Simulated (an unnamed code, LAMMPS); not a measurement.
# A frame of Ca2+ TFSI- in fluoroethylene carbonate and trimethyl phosphate from 350 K (143 atoms): where an added charge goes, part 2 of 4

Does an extra electron or hole in a frame of Ca2+ TFSI- in fluoroethylene carbonate and trimethyl phosphate from 350 K (143 atoms) stay spread out, or do the atoms trap it?

unnamed code; Kohn-Sham DFT, PBE+D3(BJ), PAW (set soft_2), plane waves.

The cell: 26 C, 37 O, 3 P, 36 H, 4 N, 8 S, 27 F and 2 Ca. The network of contacts between molecules at the start is that of the classical potential that made the cell. Only the Γ point is sampled, in a cell whose shortest periodic width is 12 Å. The liquid is relaxed first.

So far. Step 2 (Single point at the start): The r.m.s. force at the start is 1.1 eV/Å.

## (3) Relaxation

With the cell held, the atoms are moved downhill towards a nearby minimum.

input.yaml

```yaml
crystal:
  lattice:
    - [12.47633, 0.0, 0.0]
    - [0.0, 12.47633, 0.0]
    - [0.0, 0.0, 12.47633]
  atoms:
    [... the 143 atom lines of step 2 ...]
kpoints:
  mp_grid: { grid: [1, 1, 1] }
hamiltonian:
  xc: pbe
  dispersion: d3bj
scf:
  occupations: { method: fixed }
output:
  forces: true
relax:
  f_tol: 0.06
  max_steps: 150
```

The run is started by

```bash
$ dft run input.yaml --threads 4 --pin off --max-ram 8192MiB --backend cpu --events-out ev --progress --plain --runs-dir out
```

Numbers of over 12 decimals in the logs are rounded to 6 here.

The log of the run:

```text
[...]
Crystal: 143 atoms, lattice volume = 1942.051 Å³
Basis set: ecut = 420 eV, 37993 PW (Γ), exchange–correlation on 180×180×180 points (8 copies of the dense FFT grid, shifted against one another)
Bands: 470, of which v1, the nominal top of the filled ones, is band 327 counted from 1 (326 counted from 0)
Symmetry: 1 space group operations
[...]
k-points: 1
[...]
SCF iter   1: F=—  HF=-64544.448754 eV  |F-HF|=—  |Δ(HF+E_count)|=         —  Δρ=5.94e-3  dr2=9.68e-1  ethr=1.77e-3  ⟨swp⟩=6.0  Hψ=1603  notcnv=0  defer=140
[...]
SCF iter   7: F=-64544.085389 eV  HF=-64544.085413 eV  |F-HF|=2.40e-5  |Δ(HF+E_count)|=   2.32e-5  Δρ=4.74e-5  dr2=4.47e-5  ethr=1.38e-8  ⟨swp⟩=3.0  Hψ=1447  notcnv=0
SCF 1 converged in 7 iterations: F = -64544.085389 eV  dr2 = 4.47e-5
[...]
relax step   1: F+E_penalty+E_count = -64544.08538906 eV  Δ(F+E_penalty+E_count) = +0.000e0 eV  max|allowed force component| = 4.190e0 eV/Å  Δτ_max = 0.0000 Å  (7 SCF iters, dr2 threshold 9.00e-5 eV, accepted)
[... from here on, the SCF cycles and remarks between the steps are left out ...]
relax step   2: F+E_penalty+E_count = -64550.15137504 eV  Δ(F+E_penalty+E_count) = -6.066e0 eV  max|allowed force component| = 2.297e0 eV/Å  Δτ_max = 0.1937 Å  (7 SCF iters, dr2 threshold 1.00e-4 eV, accepted)
relax step   3: F+E_penalty+E_count = -64552.10131564 eV  Δ(F+E_penalty+E_count) = -1.950e0 eV  max|allowed force component| = 7.703e-1 eV/Å  Δτ_max = 0.1908 Å  (7 SCF iters, dr2 threshold 1.00e-4 eV, accepted)
relax step   4: F+E_penalty+E_count = -64552.53899542 eV  Δ(F+E_penalty+E_count) = -4.377e-1 eV  max|allowed force component| = 9.951e-1 eV/Å  Δτ_max = 0.1942 Å  (7 SCF iters, dr2 threshold 6.67e-5 eV, accepted)
relax step   5: F+E_penalty+E_count = -64552.85203209 eV  Δ(F+E_penalty+E_count) = -3.130e-1 eV  max|allowed force component| = 3.255e-1 eV/Å  Δτ_max = 0.1945 Å  (7 SCF iters, dr2 threshold 1.00e-4 eV, accepted)
relax step   6: F+E_penalty+E_count = -64553.06695629 eV  Δ(F+E_penalty+E_count) = -2.149e-1 eV  max|allowed force component| = 3.666e-1 eV/Å  Δτ_max = 0.1921 Å  (8 SCF iters, dr2 threshold 1.13e-5 eV, accepted)
relax step   7: F+E_penalty+E_count = -64553.23142438 eV  Δ(F+E_penalty+E_count) = -1.645e-1 eV  max|allowed force component| = 3.425e-1 eV/Å  Δτ_max = 0.1965 Å  (8 SCF iters, dr2 threshold 1.44e-5 eV, accepted)
relax step   8: F+E_penalty+E_count = -64553.36679162 eV  Δ(F+E_penalty+E_count) = -1.354e-1 eV  max|allowed force component| = 3.730e-1 eV/Å  Δτ_max = 0.1930 Å  (7 SCF iters, dr2 threshold 1.00e-4 eV, accepted)
relax step   9: F+E_penalty+E_count = -64553.46048189 eV  Δ(F+E_penalty+E_count) = -9.369e-2 eV  max|allowed force component| = 5.251e-1 eV/Å  Δτ_max = 0.1951 Å  (7 SCF iters, dr2 threshold 1.00e-4 eV, accepted)
relax step  10: F+E_penalty+E_count = -64553.53492781 eV  Δ(F+E_penalty+E_count) = -7.445e-2 eV  max|allowed force component| = 5.791e-1 eV/Å  Δτ_max = 0.1952 Å  (7 SCF iters, dr2 threshold 1.00e-4 eV, accepted)
relax step  11: F+E_penalty+E_count = -64553.61505090 eV  Δ(F+E_penalty+E_count) = -8.012e-2 eV  max|allowed force component| = 4.938e-1 eV/Å  Δτ_max = 0.1934 Å  (7 SCF iters, dr2 threshold 1.00e-4 eV, accepted)
relax step  12: F+E_penalty+E_count = -64553.69861338 eV  Δ(F+E_penalty+E_count) = -8.356e-2 eV  max|allowed force component| = 3.795e-1 eV/Å  Δτ_max = 0.1950 Å  (7 SCF iters, dr2 threshold 1.00e-4 eV, accepted)
relax step  13: F+E_penalty+E_count = -64553.77519687 eV  Δ(F+E_penalty+E_count) = -7.658e-2 eV  max|allowed force component| = 4.022e-1 eV/Å  Δτ_max = 0.1950 Å  (7 SCF iters, dr2 threshold 8.51e-5 eV, accepted)
relax step  14: F+E_penalty+E_count = -64553.84411788 eV  Δ(F+E_penalty+E_count) = -6.892e-2 eV  max|allowed force component| = 4.075e-1 eV/Å  Δτ_max = 0.1950 Å  (7 SCF iters, dr2 threshold 9.56e-5 eV, accepted)
relax step  15: F+E_penalty+E_count = -64553.90305744 eV  Δ(F+E_penalty+E_count) = -5.894e-2 eV  max|allowed force component| = 3.984e-1 eV/Å  Δτ_max = 0.1951 Å  (7 SCF iters, dr2 threshold 1.00e-4 eV, accepted)
relax step  16: F+E_penalty+E_count = -64553.95348501 eV  Δ(F+E_penalty+E_count) = -5.043e-2 eV  max|allowed force component| = 3.417e-1 eV/Å  Δτ_max = 0.1908 Å  (7 SCF iters, dr2 threshold 1.00e-4 eV, accepted)
relax step  17: F+E_penalty+E_count = -64554.00034927 eV  Δ(F+E_penalty+E_count) = -4.686e-2 eV  max|allowed force component| = 3.481e-1 eV/Å  Δτ_max = 0.1950 Å  (7 SCF iters, dr2 threshold 8.59e-5 eV, accepted)
relax step  18: F+E_penalty+E_count = -64554.04424320 eV  Δ(F+E_penalty+E_count) = -4.389e-2 eV  max|allowed force component| = 3.904e-1 eV/Å  Δτ_max = 0.1946 Å  (7 SCF iters, dr2 threshold 8.92e-5 eV, accepted)
relax step  19: F+E_penalty+E_count = -64554.08609361 eV  Δ(F+E_penalty+E_count) = -4.185e-2 eV  max|allowed force component| = 4.087e-1 eV/Å  Δτ_max = 0.1948 Å  (7 SCF iters, dr2 threshold 1.00e-4 eV, accepted)
relax step  20: F+E_penalty+E_count = -64554.12444924 eV  Δ(F+E_penalty+E_count) = -3.836e-2 eV  max|allowed force component| = 6.805e-1 eV/Å  Δτ_max = 0.1950 Å  (6 SCF iters, dr2 threshold 1.00e-4 eV, accepted)
relax step  21: F+E_penalty+E_count = -64554.17067446 eV  Δ(F+E_penalty+E_count) = -4.623e-2 eV  max|allowed force component| = 4.741e-1 eV/Å  Δτ_max = 0.1908 Å  (6 SCF iters, dr2 threshold 1.00e-4 eV, accepted)
relax step  22: F+E_penalty+E_count = -64554.20171890 eV  Δ(F+E_penalty+E_count) = -3.104e-2 eV  max|allowed force component| = 4.786e-1 eV/Å  Δτ_max = 0.1671 Å  (6 SCF iters, dr2 threshold 1.00e-4 eV, accepted)
relax step  23: F+E_penalty+E_count = -64554.22898547 eV  Δ(F+E_penalty+E_count) = -2.727e-2 eV  max|allowed force component| = 3.908e-1 eV/Å  Δτ_max = 0.1827 Å  (6 SCF iters, dr2 threshold 1.00e-4 eV, accepted)
relax step  24: F+E_penalty+E_count = -64554.24302826 eV  Δ(F+E_penalty+E_count) = -1.404e-2 eV  max|allowed force component| = 2.131e-1 eV/Å  Δτ_max = 0.0720 Å  (6 SCF iters, dr2 threshold 1.00e-4 eV, accepted)
[...]
relax step  31: F+E_penalty+E_count = -64554.29561476 eV  Δ(F+E_penalty+E_count) = -5.273e-3 eV  max|allowed force component| = 5.109e-2 eV/Å  Δτ_max = 0.0777 Å  (10 SCF iters, accepted)
relax step  32: F+E_penalty+E_count = -64554.29874498 eV  Δ(F+E_penalty+E_count) = -3.130e-3 eV  max|allowed force component| = 1.287e-1 eV/Å  Δτ_max = 0.1201 Å  (10 SCF iters, accepted)
[...]
relax step  34: F+E_penalty+E_count = -64554.30401716 eV  Δ(F+E_penalty+E_count) = -2.955e-3 eV  max|allowed force component| = 9.210e-2 eV/Å  Δτ_max = 0.0801 Å  (9 SCF iters, accepted)
relax step  35: F+E_penalty+E_count = -64554.30815825 eV  Δ(F+E_penalty+E_count) = -4.141e-3 eV  max|allowed force component| = 1.248e-1 eV/Å  Δτ_max = 0.1432 Å  (9 SCF iters, accepted)
[...]
relax step  58: F+E_penalty+E_count = -64554.42123735 eV  Δ(F+E_penalty+E_count) = -3.168e-3 eV  max|allowed force component| = 2.065e-1 eV/Å  Δτ_max = 0.1748 Å  (10 SCF iters, accepted)
relax step  59: F+E_penalty+E_count = -64554.42511769 eV  Δ(F+E_penalty+E_count) = -3.880e-3 eV  max|allowed force component| = 8.671e-2 eV/Å  Δτ_max = 0.0270 Å  (6 SCF iters, dr2 threshold 1.36e-5 eV, accepted)
relax step  60: F+E_penalty+E_count = -64554.42824577 eV  Δ(F+E_penalty+E_count) = -3.128e-3 eV  max|allowed force component| = 6.521e-2 eV/Å  Δτ_max = 0.0401 Å  (9 SCF iters, accepted)
relax step  61: F+E_penalty+E_count = -64554.43337354 eV  Δ(F+E_penalty+E_count) = -5.128e-3 eV  max|allowed force component| = 1.676e-1 eV/Å  Δτ_max = 0.1609 Å  (10 SCF iters, accepted)
relax step  62: F+E_penalty+E_count = -64554.43623240 eV  Δ(F+E_penalty+E_count) = -2.859e-3 eV  max|allowed force component| = 2.012e-1 eV/Å  Δτ_max = 0.0615 Å  (6 SCF iters, dr2 threshold 1.59e-5 eV, accepted)
relax step  63: F+E_penalty+E_count = -64554.44007921 eV  Δ(F+E_penalty+E_count) = -3.847e-3 eV  max|allowed force component| = 2.009e-1 eV/Å  Δτ_max = 0.0462 Å  (6 SCF iters, dr2 threshold 4.05e-5 eV, accepted)
relax step  64: F+E_penalty+E_count = -64554.44588893 eV  Δ(F+E_penalty+E_count) = -5.810e-3 eV  max|allowed force component| = 2.725e-1 eV/Å  Δτ_max = 0.1708 Å  (7 SCF iters, dr2 threshold 4.02e-5 eV, accepted)
relax step  65: F+E_penalty+E_count = -64554.45070876 eV  Δ(F+E_penalty+E_count) = -4.820e-3 eV  max|allowed force component| = 2.424e-1 eV/Å  Δτ_max = 0.0175 Å  (5 SCF iters, dr2 threshold 7.40e-5 eV, accepted)
relax step  66: F+E_penalty+E_count = -64554.45534899 eV  Δ(F+E_penalty+E_count) = -4.640e-3 eV  max|allowed force component| = 1.514e-1 eV/Å  Δτ_max = 0.0453 Å  (5 SCF iters, dr2 threshold 4.65e-5 eV, accepted)
relax step  67: F+E_penalty+E_count = -64554.46082506 eV  Δ(F+E_penalty+E_count) = -5.476e-3 eV  max|allowed force component| = 5.352e-2 eV/Å  Δτ_max = 0.1188 Å  (7 SCF iters, dr2 threshold 8.95e-6 eV, accepted)
relax step  68: F+E_penalty+E_count = -64554.46082626 eV  Δ(F+E_penalty+E_count) = -1.197e-6 eV  max|allowed force component| = 5.349e-2 eV/Å  Δτ_max = 0.0000 Å  (4 SCF iters, accepted)
relax step  69: F+E_penalty+E_count = -64554.46352713 eV  Δ(F+E_penalty+E_count) = -2.701e-3 eV  max|allowed force component| = 1.312e-1 eV/Å  Δτ_max = 0.1972 Å  (10 SCF iters, accepted)
relax step  70: F+E_penalty+E_count = -64554.46608452 eV  Δ(F+E_penalty+E_count) = -2.557e-3 eV  max|allowed force component| = 7.118e-2 eV/Å  Δτ_max = 0.0148 Å  (5 SCF iters, dr2 threshold 1.72e-5 eV, accepted)
relax step  71: F+E_penalty+E_count = -64554.44745057 eV  Δ(F+E_penalty+E_count) = +1.863e-2 eV  max|allowed force component| = 3.199e-1 eV/Å  Δτ_max = 0.0874 Å  (9 SCF iters, rejected (line search))
relax step  72: F+E_penalty+E_count = -64554.46898824 eV  Δ(F+E_penalty+E_count) = -2.904e-3 eV  max|allowed force component| = 3.895e-2 eV/Å  Δτ_max = 0.0360 Å  (9 SCF iters, accepted)
relax step  73: F+E_penalty+E_count = -64554.47063652 eV  Δ(F+E_penalty+E_count) = -1.648e-3 eV  max|allowed force component| = 4.959e-2 eV/Å  Δτ_max = 0.0877 Å  (9 SCF iters, accepted)
SCF converged after 9 iterations
Free energy (F): -64554.470637 eV
[...]
Internal energy: -64554.470637 eV  (E = F + TS)
E sigma→0 (E₀):  -64554.470637 eV
Fermi energy:    -0.326092 eV
[...]
Σ components = -64554.470637   (vs F -64554.470637, Δ=0.00e0)
--- Forces (eV/Å), atoms counted from 1 ---
  atom   1  C     -0.01592530     0.04724700    -0.01680142
  atom   2  O     -0.01281856    -0.02362625     0.00164182
  atom   3  P      0.01662409     0.00318901     0.00682305
  atom   4  O      0.00476896    -0.00146773    -0.00365633
[...]
atom 143  Ca    -0.00106790    -0.00464141     0.00627979
  max |Σ_I F_I| component: 1.17e-4 eV/Å
--- Relaxed structure (73 steps of the walk, 72 accepted, 0 SCFs on fresh bases) ---
  F+E_penalty+E_count = -64554.47063652 eV   max|allowed force component| = 4.959e-2 eV/Å
  atoms:
    - { symbol: C, position: [0.738926, 0.195742, 0.723675] }
    - { symbol: O, position: [0.778107, 0.098937, 0.773496] }
    - { symbol: P, position: [0.900461, 0.085671, 0.805580] }
    - { symbol: O, position: [0.979350, 0.122657, 0.723904] }
[...]
- { symbol: Ca, position: [0.309747, 0.847423, 0.290801] }
```

Elapsed: 22 min, on 4 threads of Intel Xeon Platinum 8175M at 2.50GHz (Skylake/Cascade Lake), shared host; peak memory 2.7 GiB.

The relaxation converged after 73 steps, 10.4 eV below its start, with a largest force component of 0.050 eV/Å.

(Part 2 of 4 ends here.)

[Logs are printed without paths, hosts, clocks, repeated set-up lines and the standing remarks that a program may print on its own settings, such as how far it seeks lower states.]

[Hosts, paths, dates, database ids (printed as entryN), source tags and the programs' standing remarks are cut or masked in the printed files.]
